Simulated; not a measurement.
# How fast states decay through MgBrF

Aim: relax a made-up compound, MgBrF, and see how good a tunnel barrier it would be. It is built by putting F for part of the Br in the MgBr2 structure of space group P-3m1, with the volume rescaled by atomic radii. The parent structure comes from the Materials Project.

Main program and level: unnamed code; PBEsol DFT, plane waves, PAW files, in the first sound run; inputs show where later runs differ.

Report form: the programs' logs are mostly left out.

The structure was built from a prototype and need not be the compound's stable phase.

**1. Set-up**

Symmetry: P3m1, No. 156, trigonal system. Conventional cell: a = 3.518 Å, b = 3.518 Å, c = 5.839 Å, α = 90.00°, β = 90.00°, γ = 120.00°. Nearest to Mg lie 3 Br at 2.45 Å and 3 F at 2.45 Å. Br has 3 Mg at 2.45 Å nearest. Nearest to F lie 3 Mg at 2.45 Å. It derives from MgBr2. F for part of the Br in the MgBr2 structure of space group P-3m1. Farther neighbours and most contacts between anions are not listed.

**2. Cell and atoms at rest**

The substituted atoms don't fit the parent's cell, so cell and atoms relax together. A small smearing keeps the run stable in case the gap closes on the way.

The input, input.yaml:

```yaml
crystal:
  lattice:
    - [3.5184177889, 0.0, 0.0]
    - [-1.7592088944, 3.0470391863, 0.0]
    - [0.0, 0.0, 5.8392264274]
  atoms:
    - { symbol: Mg, position: [0.0, 0.0, 0.0] }
    - { symbol: Br, position: [0.3333333333, 0.6666666667, 0.23347631] }
    - { symbol: F, position: [0.6666666667, 0.3333333333, 0.76652369] }
kpoints:
  mp_grid: { grid: [8, 8, 4] }
scf:
  occupations: { method: gaussian, width: 0.03 }
hamiltonian:
  xc: pbesol
output:
  forces: true
  stress: true
relax:
  f_tol: 0.02
  max_steps: 60
  cell: {}
```

Launch:

```
$ dft run input.yaml --threads 2 --pin off --max-ram 4096MiB --backend cpu --events-out ev --progress --plain --runs-dir out
```

Run time: 37 s. Hardware: 2 threads of Arm Neoverse N1, shared host; peak memory 0.35 GiB; 72 s of CPU time.

Relaxation path:

```csv
step,energy less that of the first step (eV),largest force component (eV/Å),pressure (GPa),volume (Å³)
1,0.0000,3.2247,-0.03,62.60
2,-0.6997,1.4299,-1.03,62.20
3,-0.7930,0.7056,2.86,58.98
4,-0.8630,0.1856,-0.60,60.30
5,-0.8677,0.0690,-0.11,59.88
6,-0.8704,0.0102,0.05,59.11
7,-0.8754,0.0512,0.28,57.60
8,-0.8822,0.0420,0.49,54.87
9,-0.8817,0.0316,-0.16,55.62
10,-0.8818,0.0012,0.00,55.62
11*,-0.8773,0.0013,-0.19,55.62
12,-0.8789,0.0017,0.01,54.91
13*,-0.8779,0.0019,-0.02,54.91
14,-0.8782,0.0067,0.01,54.76
15*,-0.8780,0.0067,0.01,54.76
```

Relaxation steps marked * repeat the geometry before them on a plane-wave basis chosen anew for their cell, so energy and pressure can jump there.

The run keeps the 6 symmetry operations that it works with, so distortions that break them were not tested.

```csv
"conventional cell, symmetrised",before,after,change
a (Å),3.518,3.478,-1.1 %
b (Å),3.518,3.478,-1.1 %
c (Å),5.839,5.226,-10.5 %
volume (Å³/atom),20.87,18.25,-12.5 %
```

The atoms that moved most (Å, as changes of fractional coordinates times the final cell):

```csv
atom,dx,dy,dz,length
Mg1,0.000,0.000,-0.331,0.331
F3,0.000,0.000,0.191,0.191
Br2,0.000,0.000,0.140,0.140
```

The relaxed structure:

```
Mg Br F
1.0
     3.47845    0.00000    0.00000
    -1.73922    3.01243    0.00000
     0.00000    0.00000    5.22561
Mg Br F
1 1 1
Cartesian
  0.0000 0.0000 -0.3312
  0.0000 2.0083 1.3598
  1.7392 1.0041 4.1970
```

Numbers from this step:

```yaml
free_energy: -5453.0917 eV
fermi_energy: 5.701 eV
pressure: 0.007886 GPa
```

The largest force component on a free atom ends at 0.0067 eV/Å.

**3. Band edges**

The energy window and the wavevectors of the next steps follow from the band edges, so these are searched first, off the mesh as well.

The input, input.yaml:

```yaml
crystal:
  lattice:
    - [3.4784489653, 0.0, 0.0]
    - [-1.7392244826, 3.0124251697, 0.0]
    - [0.0, 0.0, 5.2256146703]
  atoms:
    - { symbol: Mg, position: [0.0, 0.0, -0.063373055] }
    - { symbol: Br, position: [0.3333333333, 0.6666666667, 0.2602093002] }
    - { symbol: F, position: [0.6666666667, 0.3333333333, 0.8031637548] }
kpoints:
  mp_grid: { grid: [8, 8, 4] }
  band_path: { path: [VBM, CBM], npoints: 30 }
scf:
  occupations: { method: fixed }
hamiltonian:
  xc: pbesol
output:
  eigenvalues: true
  write_potential: true
  write_density: true
  volumetric_format: npy
  elf: true
```

The job ended after 7.4 s (2 threads; peak memory 0.3 GiB).

Numbers from this step:

```
free energy         : -5453.0918 eV
Fermi energy        : 4.496 eV
gap on the k-mesh   : 2.410 eV
gap on path         : 2.410 eV, by band count; negative where bands overlap
direct gap on path  : 2.410 eV
edge places on path : 0, 0 1/A along the path
```

Levels at VBM (eV): -5.29, -4.77, -4.77, -2.00, 0.00, 0.00, 2.41, 6.70.

ELF in the ac plane at fractional y = 0.000, with atoms of Mg within 0.2 Å of it. It is the smooth field of the valence electrons, not physical close to the nuclei.

Values, 21 rows by 14 columns, each cell a mean:
```
0.22 0.34 0.38 0.12 0.03 0.07 0.08 0.09 0.08 0.06 0.03 0.19 0.39 0.30
0.25 0.35 0.38 0.11 0.04 0.12 0.17 0.18 0.16 0.10 0.04 0.18 0.39 0.32
0.40 0.41 0.29 0.06 0.09 0.24 0.33 0.35 0.32 0.21 0.06 0.10 0.33 0.41
0.35 0.27 0.10 0.04 0.17 0.36 0.45 0.47 0.44 0.33 0.12 0.04 0.13 0.30
0.08 0.04 0.02 0.06 0.22 0.38 0.46 0.48 0.45 0.36 0.18 0.04 0.02 0.05
0.01 0.01 0.02 0.07 0.19 0.29 0.36 0.38 0.35 0.28 0.16 0.05 0.02 0.01
0.01 0.01 0.02 0.05 0.09 0.14 0.19 0.20 0.18 0.13 0.08 0.04 0.02 0.01
0.01 0.01 0.01 0.02 0.02 0.03 0.04 0.04 0.04 0.03 0.02 0.02 0.01 0.01
0.01 0.01 0.01 0.01 0.02 0.02 0.02 0.02 0.02 0.02 0.02 0.01 0.01 0.01
0.01 0.01 0.02 0.03 0.05 0.07 0.08 0.08 0.08 0.06 0.05 0.03 0.02 0.01
0.01 0.02 0.04 0.10 0.21 0.30 0.36 0.38 0.35 0.29 0.18 0.08 0.04 0.02
0.02 0.03 0.07 0.21 0.42 0.57 0.65 0.67 0.64 0.55 0.37 0.17 0.06 0.03
0.03 0.04 0.11 0.31 0.56 0.70 0.76 0.78 0.75 0.68 0.50 0.25 0.09 0.04
0.03 0.06 0.15 0.39 0.64 0.76 0.81 0.82 0.80 0.75 0.59 0.32 0.13 0.05
0.05 0.08 0.19 0.46 0.69 0.80 0.84 0.85 0.83 0.78 0.65 0.39 0.17 0.07
0.07 0.10 0.23 0.49 0.70 0.80 0.83 0.84 0.83 0.79 0.66 0.42 0.19 0.09
0.07 0.11 0.24 0.48 0.69 0.78 0.81 0.82 0.81 0.77 0.65 0.42 0.21 0.10
0.05 0.07 0.17 0.41 0.63 0.72 0.75 0.76 0.75 0.71 0.59 0.35 0.14 0.06
0.08 0.06 0.06 0.21 0.46 0.57 0.60 0.61 0.60 0.56 0.40 0.15 0.06 0.06
0.31 0.24 0.11 0.07 0.21 0.33 0.35 0.35 0.35 0.32 0.17 0.06 0.13 0.27
0.38 0.40 0.28 0.07 0.07 0.13 0.13 0.13 0.14 0.12 0.06 0.10 0.32 0.40
```
Columns run along a (3.5 Å), rows up along c (5.2 Å). Atoms in or near the plane, at fractional coordinates: Mg at (0.00, 0.94).

Electrostatic potential energy in the ac plane at fractional y = 0.000, with atoms of Mg within 0.2 Å of it. With pseudopotentials it is smooth inside the atoms' cores, unlike the true potential.

Ten even steps from '_' (-58 eV) to '@' (10 eV), each cell a mean:
```
____::##%%@@@@@@@@@@%%**..__
____--##%%@@@@@@@@@@%%**::__
__::++##%%@@@@@@@@@@%%##==..
==++##%%@@@@@@@@@@@@%%%%##++
##%%%%%%@@@@@@@@@@@@@@%%%%##
%%%%@@@@@@@@@@@@@@@@@@@@%%%%
@@@@@@@@@@@@@@@@@@@@@@@@@@@@
@@@@@@@@@@@@@@@@@@@@@@@@@@@@
@@@@@@@@@@@@@@@@@@@@@@@@@@@@
@@@@@@@@@@@@@@@@@@@@@@@@@@@@
@@@@@@@@@@@@@@@@@@@@@@@@@@@@
@@@@@@@@@@@@@@@@@@@@@@@@@@@@
@@@@@@@@@@@@@@@@@@@@@@@@@@@@
@@@@@@@@@@@@@@@@@@@@@@@@@@@@
@@@@@@@@@@@@%%%%%%@@@@@@@@@@
@@@@@@@@@@@@%%%%%%@@@@@@@@@@
@@@@@@@@@@@@@@%%@@@@@@@@@@@@
%%%%@@@@@@@@@@@@@@@@@@@@@@%%
####%%%%@@@@@@@@@@@@@@%%%%##
==++##%%@@@@@@@@@@@@%%%%**++
__..++##%%@@@@@@@@@@%%##==..
```
Columns run along a (3.5 Å; values clipped at the 3rd and 97th percentile), rows up along c (5.2 Å). Atoms in or near the plane, at fractional coordinates: Mg at (0.00, 0.94).

Valence density in the ac plane at fractional y = 0.000, with atoms of Mg within 0.2 Å of it. It is the smooth field of the valence electrons, not physical close to the nuclei.

Ten steps, logarithmic in the rise over the least value, from '0' (0 e/Å³) to '9' (27 e/Å³), each cell a mean:
```
98620000000269
98510000000269
86410011100147
43100011100013
00000011100000
00000000000000
00000000000000
00000000000000
00000000000000
00000000000000
00000000000000
00000001000000
00000111110000
00001111111000
00011122211000
00011122211000
00011122211000
00011111111000
11001111111001
43100001000123
86410000000147
```
Columns run along a (3.5 Å), rows up along c (5.2 Å). Atoms in or near the plane, at fractional coordinates: Mg at (0.00, 0.94).

The searched edges give 2.41 eV, as on the mesh.

**4. Complex bands, plane (001), k-mesh 8×8×6**

This step: PBEsol DFT, plane waves, PAW files; complex bands by layer matching along the plane's normal.

The same crystal is laid in a cell whose first two vectors span the (001) plane (indices of the standard conventional cell, whose axes can be ordered otherwise than in the bulk input). At fixed energy and wavevector in the plane the solver finds all kz, real and complex. A few wavevectors are listed, (0, 0) and (0.5, 0) in units of the plane's reciprocal vectors; the slowest state needn't be among them.

The input, input.yaml:

```yaml
crystal:
  lattice:
    - [3.478448965, 0.0, 0.0]
    - [1.739224483, 3.01242517, 0.0]
    - [0.0, 0.0, 5.22561467]
  atoms:
    - { symbol: Mg, position: [0.0, 0.0, 0.936626945] }
    - { symbol: Br, position: [0.6666666667, 0.6666666667, 0.2602093002] }
    - { symbol: F, position: [0.3333333333, 0.3333333333, 0.8031637548] }
kpoints:
  mp_grid: { grid: [8, 8, 6] }
scf:
  occupations: { method: fixed }
hamiltonian:
  xc: pbesol
output:
  eigenvalues: true
  transmission:
    leads: [[0, 0]]
    kpoints: [[0.0, 0.0], [0.5, 0.0]]
    e_range: [-1.0, 3.41]
    de: 0.11
```

Wall time 9.9 s (2 threads); peak memory 0.32 GiB.

Numbers from this step:

```
level to which the leads are filled                       : 1.205 eV from the Fermi level
decay constant at the filling level, zone centre          : 0.2669 Å⁻¹
decay constant at the filling level, slowest listed point : 0.2669 Å⁻¹
```

K parallel (0, 0); values up to 1.5 1/Å, a degenerate pair printed once or twice; energies at which all values exceed this have no row. Table of Im kz of the slowest decaying states by energy, zero at the highest filled level on the SCF mesh:

```csv
energy (eV),decay 1 (Å⁻¹),decay 2 (Å⁻¹),decay 3 (Å⁻¹),decay 4 (Å⁻¹)
-1.00,0.275,1.20,1.33,1.47
-0.67,0.296,1.16,1.31,1.40
-0.34,0.308,1.10,1.29,1.30
-0.01,0.311,0.616,1.06,1.27
0.21,0.310,1.13,1.26,-
0.54,0.302,1.20,1.24,-
0.87,0.288,1.22,1.23,-
1.20,0.267,1.20,1.24,-
1.53,0.237,1.18,1.24,-
1.86,0.194,1.15,1.24,-
2.19,0.127,1.13,1.24,-
2.41,1.11,1.23,1.49,-
2.74,1.08,1.22,1.47,-
3.07,1.05,1.21,1.45,-
3.40,1.02,1.20,1.43,-
```

K parallel (0.5, 0); values up to 1.5 1/Å, a degenerate pair printed once or twice; energies at which all values exceed this have no row. The Im kz of the slowest decaying states by energy, zero at the highest filled level on the SCF mesh:

```csv
energy (eV),decay 1 (Å⁻¹),decay 2 (Å⁻¹),decay 3 (Å⁻¹),decay 4 (Å⁻¹)
-1.00,0.330,0.522,1.23,-
-0.78,0.428,0.551,1.21,-
-0.67,0.541,0.563,1.20,-
-0.45,0.585,0.662,1.18,-
-0.34,0.595,0.702,1.17,-
-0.12,0.613,0.761,1.16,-
-0.01,0.620,0.784,1.15,-
0.10,0.628,0.804,1.14,-
0.21,0.635,0.822,1.13,-
0.43,0.648,0.853,1.11,-
0.54,0.654,0.866,1.10,-
0.76,0.665,0.889,1.08,-
0.98,0.676,0.908,1.06,-
1.09,0.681,0.916,1.05,-
1.31,0.692,0.931,1.03,-
1.42,0.697,0.938,1.02,-
1.64,0.709,0.950,0.993,-
1.86,0.722,0.960,0.968,-
1.97,0.730,0.955,0.964,-
2.19,0.748,0.927,0.972,-
2.30,0.759,0.912,0.976,-
2.52,0.789,0.879,0.982,-
2.74,0.667,0.843,0.987,1.01
2.85,0.638,0.825,0.990,1.10
3.07,0.592,0.786,0.994,1.16
3.18,0.571,0.767,0.995,1.09
3.40,0.531,0.729,0.994,0.998
```

At the listed wavevectors the last open channel is at -0.89 eV and the next at +2.41 eV on the grid, wider than the gap, since narrow bands can fall between grid energies. At +1.20 eV, the grid energy nearest the filling level (the middle of the gap on the SCF mesh), the slowest state at the listed wavevectors decays with κ = 0.267 Å⁻¹, its amplitude falling by e over 3.7 Å. Through 1 nm of this crystal that state's transmission falls by exp(−2 × 0.267 Å⁻¹ × 10 Å) = 0.0048.

**5. Decay over the two-dimensional zone**

The listed points could miss the slowest state, so one energy near mid-gap is solved on a mesh of 12×12.

input.yaml: that of step 4 with these lines changed.

```diff
@@ -17,6 +17,2 @@
   eigenvalues: true
-  transmission:
-    leads: [[0, 0]]
-    kpoints: [[0.0, 0.0], [0.5, 0.0]]
-    e_range: [-1.0, 3.41]
-    de: 0.11
+  transmission: { leads: [[0, 0]], kmesh: [12, 12], e_range: [1.2, 1.21], de: 0.05 }
```

Run time: 7.7 s. Hardware: 2 threads; peak memory 0.32 GiB.

Numbers from this step:

- least decay constant on the mesh: 0.2669 Å⁻¹

Slowest decay constant (1/Å; 0 where a channel is open) over k1 and k2. At 1.2000 eV from the Fermi level.

Ten even steps from '0' (0.267) to '9' (0.807):
```
897798799997
976799865689
877896433469
999953212359
889631001369
778420002487
896310013698
995321235999
896433469877
998656899767
879999789779
789898789898
```
Columns: k1 (b1) from -0.5 to 0.417; rows upwards: k2 (b2) from -0.5 to 0.417.

The least value on the mesh is 0.267 Å⁻¹ at +1.20 eV. At that energy the listed points give about 0.267 Å⁻¹ by interpolation, so the mesh holds no clearly slower state.

**6. Complex bands, plane (110), k-mesh 6×14×14**

The same for the (110) plane, at (0, 0) and (0.5, 0), to see how the decay depends on direction.

The input, input.yaml:

```yaml
crystal:
  lattice:
    - [5.22561467, 0.0, 0.0]
    - [0.0, 6.024850339, 0.0]
    - [0.0, 3.01242517, 1.739224483]
  atoms:
    - { symbol: Mg, position: [0.936626945, 0.0, 0.0] }
    - { symbol: Br, position: [0.2602093002, 0.3333333333, 0.0] }
    - { symbol: F, position: [0.8031637548, 0.6666666667, 0.0] }
kpoints:
  mp_grid: { grid: [6, 14, 14] }
scf:
  occupations: { method: fixed }
hamiltonian:
  xc: pbesol
output:
  eigenvalues: true
  transmission:
    leads: [[0, 0]]
    kpoints: [[0.0, 0.0], [0.5, 0.0]]
    e_range: [-1.0, 3.41]
    de: 0.09
```

Elapsed: 70 s, on 2 threads; peak memory 0.7 GiB.

Numbers from this step:

| Item | Value |
| --- | --- |
| free energy | -5453.0919 eV |
| decay constant at the filling level, zone centre | 0.2257 Å⁻¹ |
| decay constant at the filling level, slowest listed point | 0.2257 Å⁻¹ |

K parallel (0, 0); values up to 1.5 1/Å, a degenerate pair printed once or twice; energies at which all values exceed this have no row. Table of Im kz of the slowest decaying states by energy, zero at the highest filled level on the SCF mesh:

```csv
energy (eV),decay 1 (Å⁻¹),decay 2 (Å⁻¹),decay 3 (Å⁻¹),decay 4 (Å⁻¹)
-1.0000,0.666,0.728,0.783,1.01
-0.7300,0.112,0.643,0.756,0.781
-0.4600,0.177,0.622,0.774,0.780
-0.2800,0.206,0.609,0.778,0.782
-0.0100,0.239,0.587,0.775,0.791
0.2600,0.124,0.263,0.340,0.560
0.5300,0.170,0.282,0.523,0.766
0.7100,0.191,0.292,0.581,0.763
0.9800,0.213,0.304,0.515,0.732
1.2500,0.226,0.314,0.482,0.746
1.5200,0.229,0.320,0.449,0.741
1.7900,0.218,0.325,0.418,0.731
1.9700,0.199,0.327,0.399,0.724
2.2400,0.136,0.328,0.378,0.713
2.5100,0.328,0.364,0.700,0.746
2.7800,0.325,0.355,0.686,0.732
2.9600,0.323,0.351,0.676,0.722
3.2300,0.318,0.345,0.660,0.706
```

K parallel (0, 0). Table of Re kz of states that move upwards by energy, zero at the highest filled level on the SCF mesh:

```csv
energy (eV),channel 1 (Å⁻¹),channel 2 (Å⁻¹),channel 3 (Å⁻¹)
-1.00,-0.626,-0.292,1.71
-0.82,-0.566,-0.258,-
-0.55,-0.464,-0.203,-
-0.37,-0.382,-0.162,-
-0.19,-0.276,-0.113,-
-0.01,-0.0641,-0.0253,-
0.08,-,-,-
0.26,-,-,-
0.44,-,-,-
0.71,-,-,-
0.89,-,-,-
1.07,-,-,-
1.34,-,-,-
1.52,-,-,-
1.70,-,-,-
1.97,-,-,-
2.15,-,-,-
2.33,-,-,-
2.60,0.158,-,-
2.78,0.227,-,-
2.96,0.285,-,-
3.23,0.359,-,-
3.41,0.403,-,-
```

K parallel (0.5, 0); values up to 1.5 1/Å, a degenerate pair printed once or twice; energies at which all values exceed this have no row. Im kz of the slowest decaying states against energy, zero at the highest filled level on the SCF mesh:

```csv
energy (eV),decay 1 (Å⁻¹),decay 2 (Å⁻¹),decay 3 (Å⁻¹),decay 4 (Å⁻¹)
-1.00,0.535,0.839,0.877,1.11
-0.82,0.106,0.573,0.826,0.868
-0.55,0.180,0.614,0.811,0.856
-0.37,0.211,0.634,0.802,0.847
-0.10,0.246,0.654,0.789,0.832
-0.01,0.255,0.660,0.785,0.827
0.08,0.0771,0.178,0.264,0.664
0.35,0.155,0.285,0.380,0.673
0.53,0.186,0.297,0.484,0.677
0.80,0.221,0.311,0.679,0.689
0.98,0.239,0.318,0.678,0.718
1.16,0.254,0.324,0.676,0.729
1.43,0.273,0.331,0.671,0.714
1.61,0.283,0.335,0.666,0.703
1.88,0.295,0.339,0.656,0.685
2.06,0.301,0.340,0.649,0.672
2.33,0.309,0.341,0.636,0.651
2.51,0.313,0.340,0.626,0.636
2.78,0.316,0.338,0.610,0.611
2.96,0.317,0.335,0.592,0.598
3.23,0.317,0.330,0.561,0.576
3.41,0.316,0.326,0.538,0.548
```

At the listed wavevectors the last open channel is at -0.01 eV and the next at +2.42 eV on the grid. At +1.25 eV, the grid energy nearest the filling level (the middle of the gap on the SCF mesh), the slowest state at the listed wavevectors decays with κ = 0.226 Å⁻¹, its amplitude falling by e over 4.4 Å; the first such run, plane (001), gave 0.267 Å⁻¹.

**7. Band edges at another level**

This step: PBE DFT, plane waves, PAW files.

The edges again with PBE, at the same atoms.

The input, input.yaml:

```yaml
crystal:
  lattice:
    - [3.4784489653, 0.0, 0.0]
    - [-1.7392244826, 3.0124251697, 0.0]
    - [0.0, 0.0, 5.2256146703]
  atoms:
    - { symbol: Mg, position: [0.0, 0.0, -0.063373055] }
    - { symbol: Br, position: [0.3333333333, 0.6666666667, 0.2602093002] }
    - { symbol: F, position: [0.6666666667, 0.3333333333, 0.8031637548] }
kpoints:
  mp_grid: { grid: [8, 8, 4] }
  band_path: { path: [VBM, CBM], npoints: 30 }
scf:
  occupations: { method: fixed }
hamiltonian:
  xc: pbe
output:
  eigenvalues: true
```

It took 7.2 s on 2 threads; peak memory 0.3 GiB.

This step gave:

```yaml
free_energy: -5519.4286 eV
fermi_energy: 4.585 eV
gap_on_the_k_mesh: 2.536 eV
gap_on_path: 2.536 eV, by band count; negative where bands overlap
direct_gap_on_path: 2.536 eV
```

Levels at VBM (eV): -5.25, -4.77, -4.77, -2.00, 0.00, 0.00, 2.54, 6.86.

The searched edges give 2.54 eV, as on the mesh.

(Part 1 of 2 ends here.)

[Logs are printed without paths, hosts, clocks, repeated set-up lines and the standing remarks that a program may print on its own settings, such as how far it seeks lower states.]

[Hosts, paths, dates, database ids (printed as entryN), source tags and the programs' standing remarks are cut or masked in the printed files.]
